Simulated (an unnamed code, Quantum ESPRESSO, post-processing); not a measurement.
Computed results, one entry a study.

```cif
data_c
_symmetry_space_group_name_H-M 'P 1'
_symmetry_Int_Tables_number 1
_cell_length_a 7.5000
_cell_length_b 7.5000
_cell_length_c 16.3600
_cell_angle_alpha 90.000
_cell_angle_beta 90.000
_cell_angle_gamma 90.000
_cell_volume 920.25
loop_
_atom_site_label
_atom_site_type_symbol
_atom_site_fract_x
_atom_site_fract_y
_atom_site_fract_z
_atom_site_occupancy
C1 C 0.50000 0.50000 0.00000 1
C2 C 0.50000 0.50000 0.07824 1
C3 C 0.50000 0.50000 0.15648 1
C4 C 0.50000 0.50000 0.23472 1
C5 C 0.50000 0.50000 0.31296 1
C6 C 0.50000 0.50000 0.39120 1
C7 C 0.50000 0.50000 0.53056 1
C8 C 0.50000 0.50000 0.60880 1
C9 C 0.50000 0.50000 0.68704 1
C10 C 0.50000 0.50000 0.76528 1
C11 C 0.50000 0.50000 0.84352 1
C12 C 0.50000 0.50000 0.92176 1
_calc_subject 'Ballistic transmission: C chain with one bond drawn out by 1.0 Å'
_calc_method 'plane-wave DFT, PBE, GBRV ultrasoft pseudopotentials (and 3 further levels or steps)'
_calc_program 'Quantum ESPRESSO 7.5, the unnamed code and post-processing'
_calc_settings_of_one_run 'cutoff 34 Ry, smearing, Marzari-Vanderbilt smearing, smearing width 0.01 Ry, SCF threshold 1.00e-7 Ry, gbrv-pbe-1.5 potentials, 1×1×3 k-mesh, mpi ranks 2, pools 1, omp threads 1'
_calc_notes 'pwcond’s lead, cut out of the junction cell, has fewer channels than the unnamed code’s near 0.4 eV, so its T is in doubt there. The geometry is as built, not relaxed, and the leads are short.'
_calc_conductance_from_t_at_the_fermi_level_a_cell '0.230 G₀'
_calc_lead_channels_per_spin '2.00'
_calc_the_same_conductance_by_dft '0.258 G₀'
```

Measured cost of this study's runs, whether or not they are used above (PBE, C, 12 atoms), on shared hosts:

| program | run | k-mesh | cutoff | hardware | wall time |
| --- | --- | --- | --- | --- | --- |
| unnamed code | SCF and transmission | 1×1×4 | 420 eV | 2 threads of Arm Neoverse V2 | 18 s |

Each time is that of one step. Some steps read the files of earlier runs, which need not all be listed here.

[Logs are printed without paths, hosts, clocks, repeated set-up lines and the standing remarks that a program may print on its own settings, such as how far it seeks lower states.]

[Hosts, paths, dates, database ids (printed as entryN), source tags and the programs' standing remarks are cut or masked in the printed files.]

[Maps of the electrostatic potential energy from the unnamed code leave out the sawtooth potential of an applied field or a dipole correction, so their vacuum need not be flat; planar profiles and work functions include it.]
